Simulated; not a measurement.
# One crystal, many levels of theory: WSe2 (2H monolayer), part 2 of 2

Which level of theory is worth its cost for the gap of WSe2 (2H monolayer)?

Density functionals, hybrids and G0W0, plane waves, PAW. Known limits of the many-body steps: not at the basis limit; coarse mesh for a sheet; no spin-orbit coupling.

So far. Step 2 (PBE on the 6×6×1 mesh): The gap is indirect, with the least direct gap 0.02 eV higher. Step 3 (PBE+SOC on the 6×6×1 mesh): The gap stands −0.34 eV against PBE.

## (4) HSE06 on the 6×6×1 mesh

The screened hybrid is the usual rung above semilocal functionals: a quarter of exact exchange, cut off beyond a few ångström.

This step: DFT, HSE06, plane waves, PAW; PAW set soft_1.

The input, input.yaml:

```yaml
crystal:
  lattice:
    - [3.2850216568, 0.0, 0.0]
    - [-1.6425108284, 2.8449122068, 0.0]
    - [0.0, 0.0, 29.9]
  atoms:
    - { symbol: W, position: [0.3333333333, 0.6666666667, 0.5] }
    - { symbol: Se, position: [0.6666666667, 0.3333333333, 0.5563468732] }
    - { symbol: Se, position: [0.6666666667, 0.3333333333, 0.4436531268] }
  periodic: [true, true, false]
kpoints:
  mp_grid: { grid: [6, 6, 1] }
  band_path:
    path:
      - [0.0, 0.0, 0.0]
      - [0.5, 0.0, 0.0]
      - [0.3333333333, 0.3333333333, 0.0]
      - [0.1666666667, 0.1666666667, 0.0]
    npoints: 1
hamiltonian:
  xc: hse06
  pseudopotentials: { kind: paw, paw: { folder: soft_1 } }
scf:
  occupations: { method: fixed }
  n_extra_bands: 5
output:
  eigenvalues: true
  write_density: true
  write_potential: true
  elf: true
  volumetric_format: npy
```

Command:

```console
> dft run input.yaml --threads 2 --pin off --max-ram 73728MiB --backend cuda --events-out ev --progress --plain --runs-dir out --devices 1 --max-vram 13GiB
```

Numbers of over 12 decimals in the logs are rounded to 6 here.

Output:

```text
[...]
GPUs: using 1 of 1 available (devices: 1).
[...]
davidson cushion auto → on  (no smearing: the cushion is to keep the highest requested band from converging to the state above it; pin scf.eigensolver.cushion to override)
[...]
GPU FFT provider: cuFFT
GPU libraries: cuBLAS 13.8.2, cuFFT 12.4.0, cuSOLVER 12.3.4
Crystal: 3 atoms, lattice volume = 279.433 Å³
Basis set: ecut = 420 eV, 5559 PW (Γ)
[...]
k-point 0: bands = [... 19 lower, -8.0425, -6.7716, -6.7716, -5.9229, -1.7860, -1.7860, -1.6393, -1.6393, ... 1 higher]
  k-point 1: bands = [... 19 lower, -7.6685, -7.4449, -7.0272, -6.1471, -2.7790, -2.2258, -2.1314, -1.1314, ... 1 higher]
  k-point 2: bands = [... 19 lower, -8.4193, -7.7810, -6.8873, -6.8401, -2.7319, -2.5196, -1.4836, -0.3874, ... 1 higher]
  k-point 6: bands = [... 19 lower, -9.7030, -9.2380, -8.2259, -5.4386, -3.2858, -1.9931, -1.1712, 0.5008, ... 1 higher]
  the weakly bound empty levels are not read free of the cell's end (exact_exchange)
[key lines of the parts left out:]
Free energy (F): -21329.667186 eV
Fermi energy:    -5.438596 eV
```

Wall time 15 s (1 × NVIDIA H100 80GB HBM3 (shared by 6 runs) with 2 threads of AMD EPYC 7R13 (Zen 3), shared host); peak memory 1.4 GiB.

This step gave:

| Property | Result |
| --- | --- |
| gap | 2.153 eV |
| valence top at | K |
| conduction bottom at | K |
| least direct gap | 2.153 eV |
| ionisation potential (top face) | 5.439 eV |
| electron affinity (top face) | 3.286 eV |

The gap stands +0.50 eV against PBE, and the conduction bottom moves to (0.333, 0.333, 0.000).

## (5) G0W0@PBE, 6×6×1 mesh, 454 empty bands, screening to 80 eV, PAW set soft_1 files

Now the one-shot GW correction: screening in the RPA, then the self-energy of the levels asked for. This step takes PAW set soft_1 files.

This step: G0W0 on PBE, plane waves, PAW; PAW set soft_1.

The input, input.yaml:

```yaml
crystal:
  lattice:
    - [3.2850216568, 0.0, 0.0]
    - [-1.6425108284, 2.8449122068, 0.0]
    - [0.0, 0.0, 29.9]
  atoms:
    - { symbol: W, position: [0.3333333333, 0.6666666667, 0.5] }
    - { symbol: Se, position: [0.6666666667, 0.3333333333, 0.5563468732] }
    - { symbol: Se, position: [0.6666666667, 0.3333333333, 0.4436531268] }
  periodic: [true, true, false]
kpoints:
  mp_grid: { grid: [6, 6, 1] }
hamiltonian:
  xc: pbe
  pseudopotentials: { kind: paw, paw: { folder: soft_1 } }
scf:
  occupations: { method: fixed }
  convergence: { dr2_threshold: 1.0e-10 }
gw:
  n_empty_bands: 454
  ecut_chi: 80.0
  qp_bands: [v2, c2]
  qp_kpoints: band_edges
  screening: { model: contour_deformation }
```

Output:

```text
GPUs: using 1 of 1 available (devices: 1).
[...]
GPU FFT provider: cuFFT
GPU libraries: cuBLAS 13.8.2, cuFFT 12.4.0, cuSOLVER 12.3.4
Crystal: 3 atoms, lattice volume = 279.433 Å³
Basis set: ecut = 420 eV, 5559 PW (Γ)
Bands: 28, of which v1, the nominal top of the filled ones, is band 23 counted from 1 (22 counted from 0)
Symmetry: 12 space group operations
[...]
k-points: 7 of 36 (time reversal used)
[...]
1    25     -2.5005   -13.6208    -3.8764   -18.0500  0.7397    -1.9381    -1.9479  root
[...]
6    22     -7.4600   -19.4168     2.3943   -16.5794  0.7057    -7.9120    -7.9031  root
     6    23     -5.0528   -18.4721     0.4424   -17.8068  0.7296    -5.2768    -5.2757  root
     6    24     -3.3793   -15.5661    -3.6362   -19.7196  0.7253    -2.8542    -2.8620  root
     6    25     -2.2785   -12.5583    -3.9908   -17.0468  0.7349    -1.7725    -1.7808  root
[key lines of the parts left out:]
SCF converged after 11 iterations
Free energy (F): -21325.762959 eV
Fermi energy:    -5.052813 eV
```

Elapsed: 14 s, on 1 × NVIDIA H100 80GB HBM3 (shared by 6 runs) with 2 threads; peak memory 1.7 GiB.

This step gave:

- bands summed: 477
- plane waves in the screening matrix: 493
- G0W0 gap on the mesh: 2.293 eV
- k of the valence top: 0.3333, 0.3333, 0
- k of the conduction bottom: 0.1667, 0.1667, 0
- starting gap on the mesh: 1.651 eV
- least direct G0W0 gap on the computed points: 2.414 eV

The gap on the mesh goes from 1.65 eV to 2.29 eV, a correction of +0.64 eV. Between the two edge states, bare exchange in place of the xc potential would open the gap by 4.51 eV, and correlation takes back 3.87 eV.

## (6) The ladder

Times are wall times on 1 × NVIDIA H100 80GB HBM3 (shared by 6 runs) with 2 threads of AMD EPYC 7R13 (Zen 3), shared host, good to a factor of about two. G0W0 rows are gaps on the mesh, lowered by the amount that the mesh misses the start's edges, a rough step that assumes the same correction there, and left as they are where G0W0 moved an edge. Each GW time includes its own self-consistent start, and the row with a band path holds that path's cost.

```csv
level,mesh,"empty bands, cutoff",gap (eV),least direct gap (eV),time
PBE,6×6×1,-,1.65,1.67,4.4 s
PBE+SOC,6×6×1,-,1.31,1.38,5.9 s
HSE06,6×6×1,-,2.15,2.15,15 s
G0W0@PBE,6×6×1,"454, 80 eV",2.29,-,14 s
```

## (7) Results

```
PBE              : 1.65 eV
PBE+SOC          : 1.31 eV
HSE06            : 2.15 eV
G0W0@PBE         : 2.29 eV (477 bands)
how G0W0 is read : gap on the mesh, lowered by the amount that the mesh misses the start's edges, a rough step that assumes the same correction there
known limits     : not at the basis limit; coarse mesh for a sheet; no spin-orbit coupling
```

What this shows: The lowest rung within 0.25 eV of the measured gap is HSE06 (1.81 eV with the spin-orbit change added). Of the functionals, HSE06 lies nearest G0W0@PBE (−0.14 eV). Spin-orbit coupling changes the PBE gap by −0.34 eV; only rows marked SOC hold it. Against experiment, by G0W0@PBE: the gap of 2.29 eV lies +0.35 eV from the measured 1.94 eV (electronic, 4 K, on bilayer graphene on 6H-SiC(0001), 2018); the gap of 2.29 eV lies +0.17 eV from the measured 2.12 ± 0.06 eV (indirect, 77 K, on HOPG graphite, 2014); the gap of 2.29 eV lies +0.27 eV from the measured 2.02 eV (electronic, 77 K, on graphite, 2018); the direct gap of 2.41 eV lies +0.68 eV from the measured 1.73 eV (exciton, 83 K, on SiO2/Si, 2016); the direct gap of 2.41 eV lies +0.76 eV from the measured 1.65 eV (exciton, 2016). An exciton line or allowed optical edge lies below the quasiparticle gap by the binding energy; a forbidden edge can push the onset above it. The computed sheet is free-standing; a substrate or cover screens it further and lowers both gap and binding, while the exciton line moves little. Against 1.98 eV, the median of the reports other than exciton lines (an optical edge can lie above the fundamental gap where that is forbidden), the errors run, with the spin-orbit change of −0.34 eV added to the rows that lack it: G0W0@PBE −0.03, HSE06 −0.17, PBE −0.67, PBE+SOC −0.67 eV. The calculation has static nuclei and no excitons; a measured gap holds zero-point and thermal motion, which mostly lowers it. With atoms this heavy the missing spin-orbit coupling can matter too. Bands and cutoff are finite, so the gap is not at the basis limit. The miss can reach some tenths of an eV and take either sign; the mesh is an error of its own. The mesh in the plane is coarse for a sheet; gap and any exciton binding can still move on denser ones.

[Paths, hosts, dates, memory and timing lines, banners, echoed tables and standing remarks are left out of the program output.]

[Logs are printed without paths, hosts, clocks, repeated set-up lines and the standing remarks that a program may print on its own settings, such as how far it seeks lower states.]

[Runs of the session that timed out or met a known fault of the program may be left out.]

[Cells called generated may have been cut or substituted from an entry of the Crystallography Open Database or the Materials Project.]

[Hosts, paths, dates, database ids (printed as entryN), source tags and the programs' standing remarks are cut or masked in the printed files.]
